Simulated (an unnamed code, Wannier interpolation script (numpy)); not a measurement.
# 2H NiS2 monolayer: spin Hall conductivity from Wannier functions, part 2 of 2

How well does 2H NiS2 monolayer turn a charge current into a spin current?

unnamed code; PBE, plane waves, spinors with spin–orbit coupling; Wannier interpolation.

So far. Step 5 (Topological invariants): The lowest 30 bands and the next ones touch, or come too close for this mesh to tell, so no index of the whole zone is read. Step 6 (The Wannier set): The run wrote the overlaps, projections and energies for the next step.

### Step 7. Interpolation on dense meshes

Level of this step: Wannier interpolation of PBE plane-wave DFT on spinors with spin-orbit coupling, norm-conserving fully relativistic potentials; rigid bands, intrinsic parts (Wannier interpolation script (numpy)).

Now the model is summed over the zone. Several meshes show the convergence; the finer ones use the symmetry of the state to skip equivalent points.

A script picks the subspace from the projections, lowers the spread by a short descent, and takes spin and orbital operators from the orthonormalised projections. Pairs of states closer than 0.02 eV are damped in the spin and orbital sums (the key broadening serves the optics alone). Meshes are rounded to multiples of the Wannier mesh, and the results are averaged over the point group, which imposes its zeros and equalities. The tops of the windows are set anew from the energies on the Wannier mesh. The cell holds 16.0 Å along the normal, vacuum included. Logs give S/cm of that cell; tables and results give the sheet's conductance, and components with a current or field along the normal have no meaning.

File berry.in:

```
seed = w
model = projections
fermi_energy = 0.19586
temperature = 100
threads = 4
electrons = 22
meshes = 55 55 1  115 115 1  170 170 1
reduce_mesh = true
outer_window = -17.13 9.84
frozen_window = -17.13 2.21
subspace_iterations = 15
spread_steps = 150
start = atomic
broadening = 0.1
plane = -0.5 -0.5 -0.0  1 0 0  0 1 0
plane_points = 61
node_window = 0.2
node_mesh = 14
bands_file = bands.tsv
path = 0 0 0  0.5 0 0  0.33333333 0.33333333 0  0 0 0
check_window = 1.5
```

Started as:

```bash
$ python berry.py berry.in
```

What it wrote:

```text
Wannier interpolation of Berry-phase quantities

 bands 58, functions 28, k-points 25 (5 5 1), neighbours 8
 states in the outer window: 44 to 48; frozen: 26 to 26
 subspace: Omega_I = 27.3048 A^2 after 15 iterations; least singular value of the projections 3.62e-01; spread descent 80 steps; share on the trial orbitals 0.9838
 total spread 33.1709 A^2
   n      centre (A)                     spread (A^2)
   1    0.0000   -0.0004    7.9850     3.4737
   2    0.0000   -0.0004    7.9850     3.4737
   3    0.0000    0.0000    7.9850     0.5798
   4    0.0000    0.0000    7.9850     0.5798
   5    0.0000   -0.0070    7.9850     0.5287
   6    0.0000   -0.0070    7.9850     0.5287
[...]
sums are averaged over 24 operations of the point group (12 with time reversal)
 Fermi level of the model for 22 electrons at 100 K: 0.2079 eV (+12 meV from the typed one)

 bands on the path within 1.5 eV of the Fermi level: miss against the run's own, r.m.s. 6.1 meV, largest 24 meV (561 levels)
 model ready after 2 s

 anomalous Hall conductivity at the Fermi level (S/cm)
   mesh            T = 0: yz          zx          xy    |  T: yz          zx          xy       seconds   points summed
   55   55    1          0.0         0.0         0.0  |         0.0         0.0         0.0       1.0      3025
  115  115    1          0.0         0.0         0.0  |         0.0         0.0         0.0       0.5      1400
  170  170    1          0.0         0.0         0.0  |         0.0         0.0         0.0       0.9      2850
 mesh 55 55 1: spin Hall z:xy x:yz y:zx     104.9      -5.3      -1.7; orbital     918.1     -70.8    -167.5; Nernst   0.000   0.000   0.000
 mesh 115 115 1: spin Hall z:xy x:yz y:zx     104.6      -5.3      -1.6; orbital     916.1     -70.5    -172.1; Nernst   0.000   0.000   0.000
 mesh 170 170 1: spin Hall z:xy x:yz y:zx     104.5      -5.3      -1.6; orbital     916.0     -70.3    -171.9; Nernst   0.000   0.000   0.000
 largest part removed by the averaging on the shifted mesh 55 55 1 (noise of model and mesh): ahc 0, shc 0, ohc 8

 at the Fermi level, T = 100 K: states below 22.000, density of states 1.223 /eV a cell
[...]
plasma energies xx yy zz (eV):    0.626    0.626    0.000
[...]
spin Hall conductivity ((hbar/e) S/cm); rows current, columns field
   x         0.0        0.0        0.0
             0.0        0.0       -5.3
             0.0        1.6        0.0
   y         0.0        0.0        5.3
             0.0        0.0        0.0
            -1.6        0.0        0.0
   z         0.0      104.5        0.0
          -104.5        0.0        0.0
             0.0        0.0        0.0
 orbital (atom-centred) Hall conductivity ((hbar/e) S/cm); rows current, columns field
   x         0.0        0.0        0.0
             0.0        0.0      -70.3
             0.0      171.9        0.0
   y         0.0        0.0       70.3
             0.0        0.0        0.0
          -171.9        0.0        0.0
   z         0.0      916.0        0.0
          -916.0        0.0        0.0
             0.0        0.0        0.0
[...]
curvature map on 61 x 61 points: largest |Omega| x y z (A^2)        0.0        0.0       15.2

 touching points of neighbouring bands within 0.2 eV: 5 found (0 s; the search isn't exhaustive)
    k (fractional)              lower band  E-EF (eV)  Chern number
  -0.0555   0.0125   0.0000       21      -0.014 line or unresolved
   0.0007   0.0053   0.0000       17      -0.085 line or unresolved
   0.0862   0.0825   0.0000       23       0.183 line or unresolved
   0.0000  -0.0051   0.0000       19       0.011 line or unresolved
  -0.0421   0.0854   0.0000       20      -0.116 line or unresolved

 done after 6 s
```

The job ended after 6.5 s (4 threads of Arm Neoverse V2, shared host; peak memory 0.14 GiB).

The model follows the run's bands within 1.5 eV of the Fermi energy to 6.1 meV r.m.s. and 24 meV at worst, inside the 50 and 400 meV that were set as limits.

Wannier model against the run's bands. Electronic bands along the path, in eV, zero at the Fermi level of the self-consistent run; # counts the bands kept:

| point | #13 | #14 | #15 | #16 | #17 | #18 | #19 | #20 |
| --- | --- | --- | --- | --- | --- | --- | --- | --- |
| Γ | 0.02 | 0.02 | 0.09 | 0.09 | 0.18 | 0.18 | 0.19 | 0.19 |
| 0.47 of the way | -1.12 | -1.12 | -0.81 | -0.81 | 0.37 | 0.37 | 0.88 | 0.88 |
| M | -1.81 | -1.81 | -1.58 | -1.58 | 0.57 | 0.57 | 1.84 | 1.84 |
| 0.47 of the way | -2.00 | -1.96 | -1.50 | -1.33 | 0.25 | 0.28 | 1.90 | 1.91 |
| K | -2.27 | -2.23 | -1.46 | -1.28 | -0.01 | 0.04 | 2.00 | 2.01 |
| 0.47 of the way | -1.50 | -1.48 | -1.20 | -1.05 | 0.22 | 0.24 | 1.30 | 1.30 |
| Γ | 0.02 | 0.02 | 0.09 | 0.09 | 0.18 | 0.18 | 0.19 | 0.19 |

The same for DFT:

```csv
point,#13,#14,#15,#16,#17,#18,#19,#20
Γ,0.02,0.02,0.09,0.09,0.18,0.18,0.19,0.19
M,-1.82,-1.82,-1.59,-1.59,0.58,0.58,1.84,1.84
K,-2.27,-2.23,-1.45,-1.27,-0.01,0.04,1.99,2.01
Γ,0.02,0.02,0.09,0.09,0.18,0.18,0.19,0.19
```

On the meshes from coarse to fine the spin Hall component z:xy at 100 K reads 0.432, 0.431 and 0.431 (hbar/e) e²/h. The last step changes it by under 1 %, so at the Fermi energy the sum has settled for this model.

T = 100 K, mesh [170, 170, 1]. The spin Hall conductivity, z:xy by shift of the Fermi energy, zero at the neutral filling:

```csv
shift of the Fermi energy (eV),"spin Hall conductivity, z:xy ((hbar/e) e²/h)"
-1.50,0.331
-1.40,0.282
-1.35,0.276
-1.25,0.27
-1.20,0.267
-1.10,0.249
-1.00,0.19
-0.95,0.155
-0.85,0.096
-0.75,0.054
-0.70,0.035
-0.60,-0.005
-0.55,-0.028
-0.45,-0.089
-0.35,-0.186
-0.30,-0.261
-0.20,-0.5
-0.10,-0.345
-0.05,0.08
0.00,0.431
0.05,0.751
0.10,0.927
0.20,0.226
0.30,0.092
0.35,0.06
0.45,0.032
0.55,0.02
0.60,0.018
0.70,0.015
0.75,0.014
0.85,0.013
0.95,0.012
1.00,0.012
1.10,0.011
1.20,0.009
1.25,0.009
1.35,0.008
1.40,0.008
1.50,0.007
```

Sign(Ω) log10(1 + |Ω|/Å²), Ω along z of the filled states over k along [1.0, 0.0, 0.0] and k along [0.0, 1.0, 0.0].

Values, 12 rows by 16 columns, each cell a mean:
```
-0.05  0.21  0.38  0.47  0.50  0.46  0.34  0.14 -0.14 -0.33 -0.44 -0.48 -0.47 -0.45 -0.38 -0.23
-0.34 -0.14  0.12  0.32  0.44  0.45  0.33  0.13 -0.14 -0.34 -0.44 -0.45 -0.38 -0.36 -0.44 -0.42
-0.47 -0.39 -0.19  0.04  0.20  0.25  0.21  0.09 -0.12 -0.34 -0.46 -0.48 -0.41 -0.30 -0.42 -0.47
-0.50 -0.48 -0.38 -0.17  0.00 -0.15 -0.29 -0.11 -0.02 -0.24 -0.44 -0.50 -0.48 -0.45 -0.45 -0.47
-0.41 -0.41 -0.37 -0.21  0.14  0.21 -0.43 -0.49  0.31  0.22 -0.19 -0.37 -0.40 -0.40 -0.39 -0.40
-0.19 -0.18 -0.16 -0.10  0.06  0.33  0.43 -0.14  0.59  0.53  0.17 -0.09 -0.16 -0.17 -0.17 -0.18
 0.18  0.17  0.17  0.16  0.09 -0.17 -0.53 -0.59  0.14 -0.43 -0.33 -0.06  0.10  0.16  0.18  0.19
 0.40  0.39  0.40  0.40  0.37  0.19 -0.22 -0.31  0.49  0.43 -0.21 -0.14  0.21  0.37  0.41  0.41
 0.47  0.45  0.45  0.48  0.50  0.44  0.24  0.02  0.11  0.29  0.15  0.00  0.17  0.38  0.48  0.50
 0.47  0.42  0.30  0.41  0.48  0.46  0.34  0.12 -0.09 -0.21 -0.25 -0.20 -0.04  0.19  0.39  0.47
 0.42  0.44  0.36  0.38  0.45  0.44  0.34  0.14 -0.13 -0.33 -0.45 -0.44 -0.32 -0.12  0.14  0.34
 0.23  0.38  0.45  0.47  0.48  0.44  0.33  0.14 -0.14 -0.34 -0.46 -0.50 -0.47 -0.38 -0.21  0.05
```
Columns: k along [1.0, 0.0, 0.0] from -0.5 to 0.5; rows upwards: k along [0.0, 1.0, 0.0] from -0.5 to 0.5.

### Step 8. By hand

The log gives 104.5 (ħ/e) × S/cm for a cell 15.97 Å high. A sheet's conductance is that value times the height: 104.5 S/cm × 15.97×10⁻⁸ cm = 1.669×10⁻⁵ S. One quantum is e²/h = 3.874×10⁻⁵ S, so the sheet carries 0.431 (ħ/e) × e²/h, whatever the vacuum.

### Step 9. Results

```json
{
 "spin Hall conductivity z:xy (spin:current,field) at 100 K": "0.431 (hbar/e) e²/h",
 "Wannier functions": "28, miss along the path 6.1 meV r.m.s. near the Fermi energy"
}
```

What this shows: The spin Hall conductivity z:xy is 0.431 (hbar/e) e²/h. The curvature on the map reaches about 15 Å². Only the intrinsic part is computed; wherever there are carriers, scattering adds side-jump and skew parts of either sign.

[Logs and program files are shortened in this print: banners, set-up blocks, solver, clock and traceback lines can be left out without a mark of their own.]

[Logs are printed without paths, hosts, clocks, repeated set-up lines and the standing remarks that a program may print on its own settings, such as how far it seeks lower states.]

[Hosts, paths, dates, database ids (printed as entryN), source tags and the programs' standing remarks are cut or masked in the printed files.]

[Where a cell is said to come from a database of computed structures, the database is the Materials Project.]

[Lattice constants of own cells that a recipe calls measured were typed without a cited source.]
